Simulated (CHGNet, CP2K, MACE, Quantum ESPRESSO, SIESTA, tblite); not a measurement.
# How strongly do the parts of WS2 on Bi(0001) (51 atoms) bind? Programs compared

Aim: the interaction energy between the parts of WS2 on Bi(0001) (51 atoms) at a plane-wave level, and what other programs and methods make of it.

The results are calculated values.

**1. The structure**

The cell holds 51 atoms (24 Bi, 9 W and 18 S), with edges of 9.54, 9.54 and 31.17 Å. Recipe: 1 layer(s) of WS2 at its own lattice constant on a slab of Bi(0001) strained in the plane by up to 4.1 % to a common cell of 79 Å^2; gaps of 3.25 Å as starting values, 15 Å of vacuum, lowest layers held; not relaxed, displaced by a Gaussian of 0.01 Å. Lattice constants are starting values near those of PBE. Regions: Bi(0001), 24 atoms; WS2, 27 atoms.

**2. The reference input**

Quantum ESPRESSO 7.5: Kohn-Sham DFT, PBE+D3(BJ), SSSP efficiency 1.3.0 pseudopotentials, plane waves. Its input, pw.in, for the unchanged cell:

```
&control
  calculation = 'scf'
  pseudo_dir = './pseudo'
  outdir = './tmp'
  disk_io = 'none'
  tprnfor = .true.
/
&system
  ibrav = 0
  nat = 51
  ntyp = 3
  ecutwfc = 45
  ecutrho = 360
  nosym = .true.
  occupations = 'smearing'
  smearing = 'fd'
  degauss = 0.003675
  vdw_corr = 'dft-d3'
  dftd3_version = 4
  dftd3_threebody = .false.
/
&electrons
  conv_thr = 2.5e-07
  electron_maxstep = 100
  mixing_beta = 0.2
  mixing_mode = 'local-TF'
  diagonalization = 'david'
/
ATOMIC_SPECIES
Bi 208.980 Bi.upf
W 183.840 W.upf
S 32.060 S.upf
CELL_PARAMETERS angstrom
9.54000 0.00000 0.00000
-4.77000 8.26188 0.00000
0.00000 0.00000 31.16627
ATOMIC_POSITIONS crystal
Bi 0.16800 0.33259 0.24048
Bi 0.33273 0.16771 0.29262
Bi 0.00137 0.99908 0.37123
Bi 0.16729 0.33510 0.42318
[... 45 atom lines left out ...]
S 0.88968 0.77806 0.75957
S 0.88709 0.77483 0.65894
K_POINTS gamma
```

```console
$ OMP_NUM_THREADS=1 mpirun -np 4 pw.x -in pw.in > output.txt
```

Wall time 27 min (4 MPI ranks of Arm Neoverse V2, shared host); peak memory 7.3 GiB; 1.8 h of CPU time.

It converged with an r.m.s. force component of 0.43 eV/Å.

**3. Levels of theory**

The levels share the cells and solve them as single points, though not every level runs every cell. CPU time is summed over a level's finished runs, on a host shared with the other runs, so it is rough; the force column is the median over cells of the r.m.s. difference of force components from the reference.

| level | basis or training data | k-points | runs finished | CPU time | peak memory (GiB) | force difference (meV/Å) |
| --- | --- | --- | --- | --- | --- | --- |
| QE, PBE+D3(BJ) | plane waves, SSSP efficiency, 45/360 Ry | Γ | 5 of 5 | 5.7 h | 7.4 | reference |
| CP2K double zeta, PBE+D3(BJ) | DZVP-MOLOPT-SR, GTH-PBE potentials, 600 Ry | Γ | 3 of 3 | - | - | 44 |
| CP2K double zeta, PBE+D4 | DZVP-MOLOPT-SR, GTH-PBE potentials, 600 Ry | Γ | 2 of 2 | - | - | 34 |
| tblite GFN1-xTB | tight binding with its own dispersion term | Γ | 7 of 7 | - | - | 98 |
| CHGNet r2SCAN | trained on r2SCAN plane-wave data | - | 7 of 7 | - | - | 263 |
| MACE MPA-0 medium | trained on PBE(+U) plane-wave data | - | 7 of 7 | - | - | 215 |

The reference's own r.m.s. force component runs from 188 to 598 meV/Å over these cells.

**4. Interaction energy**

Whole cell less its two parts, each frozen at its place in the whole and solved in the same cell at the same level, so that each level's energy zero cancels. The face is 78.82 Å²; the nearest atoms of the two parts stand 3.38 Å apart.

| level | interaction (eV) | per area (meV/Å²) | with counterpoise (meV/Å²) | pairwise dispersion term (meV/Å²) | the rest (meV/Å²) | net force on the upper part, outwards (eV/Å) |
| --- | --- | --- | --- | --- | --- | --- |
| QE, PBE+D3(BJ) | -2.035 | -25.8 | - | -24.0 | -1.8 | -0.94 |
| CP2K double zeta, PBE+D3(BJ) | -2.180 | -27.7 | - | -23.7 | -4.0 | -0.87 |
| tblite GFN1-xTB | -2.585 | -32.8 | - | - | - | -1.18 |
| CHGNet r2SCAN | -0.887 | -11.2 | - | - | - | -0.40 |
| MACE MPA-0 medium | 0.214 | 2.7 | - | - | - | 0.33 |

The rest is the uncorrected interaction less the dispersion term. Worked for the reference: -85920.0829 eV for the whole, less -60499.1360 and -25418.9121 eV for the parts, leaves -2.0348 eV; over 78.82 Å² that is -25.8 meV/Å², or -0.41 J/m².

**5. Moving the upper part**

The upper part is moved rigidly along the normal; energies are in meV/Å², less that of the unmoved cell at the same level, with no counterpoise.

| level | -0.3 Å | +0.4 Å | +1.2 Å | +3 Å |
| --- | --- | --- | --- | --- |
| QE, PBE+D3(BJ) | -2.50 | 5.06 | - | - |
| tblite GFN1-xTB | -4.26 | 5.43 | 13.31 | 22.65 |
| CHGNet r2SCAN | -1.14 | 2.22 | 6.53 | 11.25 |
| MACE MPA-0 medium | 1.88 | -1.72 | -4.89 | -2.71 |

**6. What came out**

With plane waves (PBE+D3(BJ)) the parts bind by 25.8 meV/Å² at this geometry: the dispersion term gives -24.0 and the rest -1.8 meV/Å². The reference's net force on the upper part is 0.94 eV/Å towards the lower one, so its minimum lies at another spacing. CP2K double zeta, PBE+D3(BJ) gives -27.7 meV/Å², 1.8 more bound than the reference, with no counterpoise value.

CP2K double zeta, PBE+D3(BJ) shares the reference's dispersion term within 1 meV/Å², so agreement with it tests only the rest. The net force on the upper part has the other sign in MACE MPA-0 medium. The learned potentials give -11.2 (CHGNet r2SCAN) and 2.7 (MACE MPA-0 medium) meV/Å². They carry no dispersion term, so the fair yardstick is the reference without it, -1.8 meV/Å² (a potential trained on r2SCAN data answers to another functional). tblite GFN1-xTB gives -32.8 meV/Å², 1.3 times the reference. Among the positions run, the reference is lowest at -0.3 Å, an end of the range.

**Limits.** The parts are frozen, so their deformation isn't counted. Without counterpoise, atom-centred bases tend to overbind, since each part borrows the other's functions; counterpoise can overcorrect a small basis. The parts also feel their periodic images across the vacuum, and no dipole correction is made. No level relaxed the geometry, so these aren't equilibrium binding energies. The reference samples only Γ, in a cell whose shortest periodic width is 8 Å. Spin–orbit coupling is left out, which matters for the levels of the heavy elements. The reference isn't exact: its cutoffs and mesh weren't converged further here. The learned potentials mimic data converged in k, so the sampling error of the reference's coarse mesh counts against them here, while programs on the same mesh share it. CP2K warns in some runs that its smearing reaches the highest orbitals computed, so too few empty orbitals were added. The reference has no spin polarisation, so local moments can't form. Where levels are smeared, the DFT runs use Fermi–Dirac occupations at 580 K (0.05 eV), and energies are free energies.

[Logs are printed without paths, hosts, clocks, repeated set-up lines and the standing remarks that a program may print on its own settings, such as how far it seeks lower states.]

[Hosts, paths, dates, database ids (printed as entryN), source tags and the programs' standing remarks are cut or masked in the printed files.]
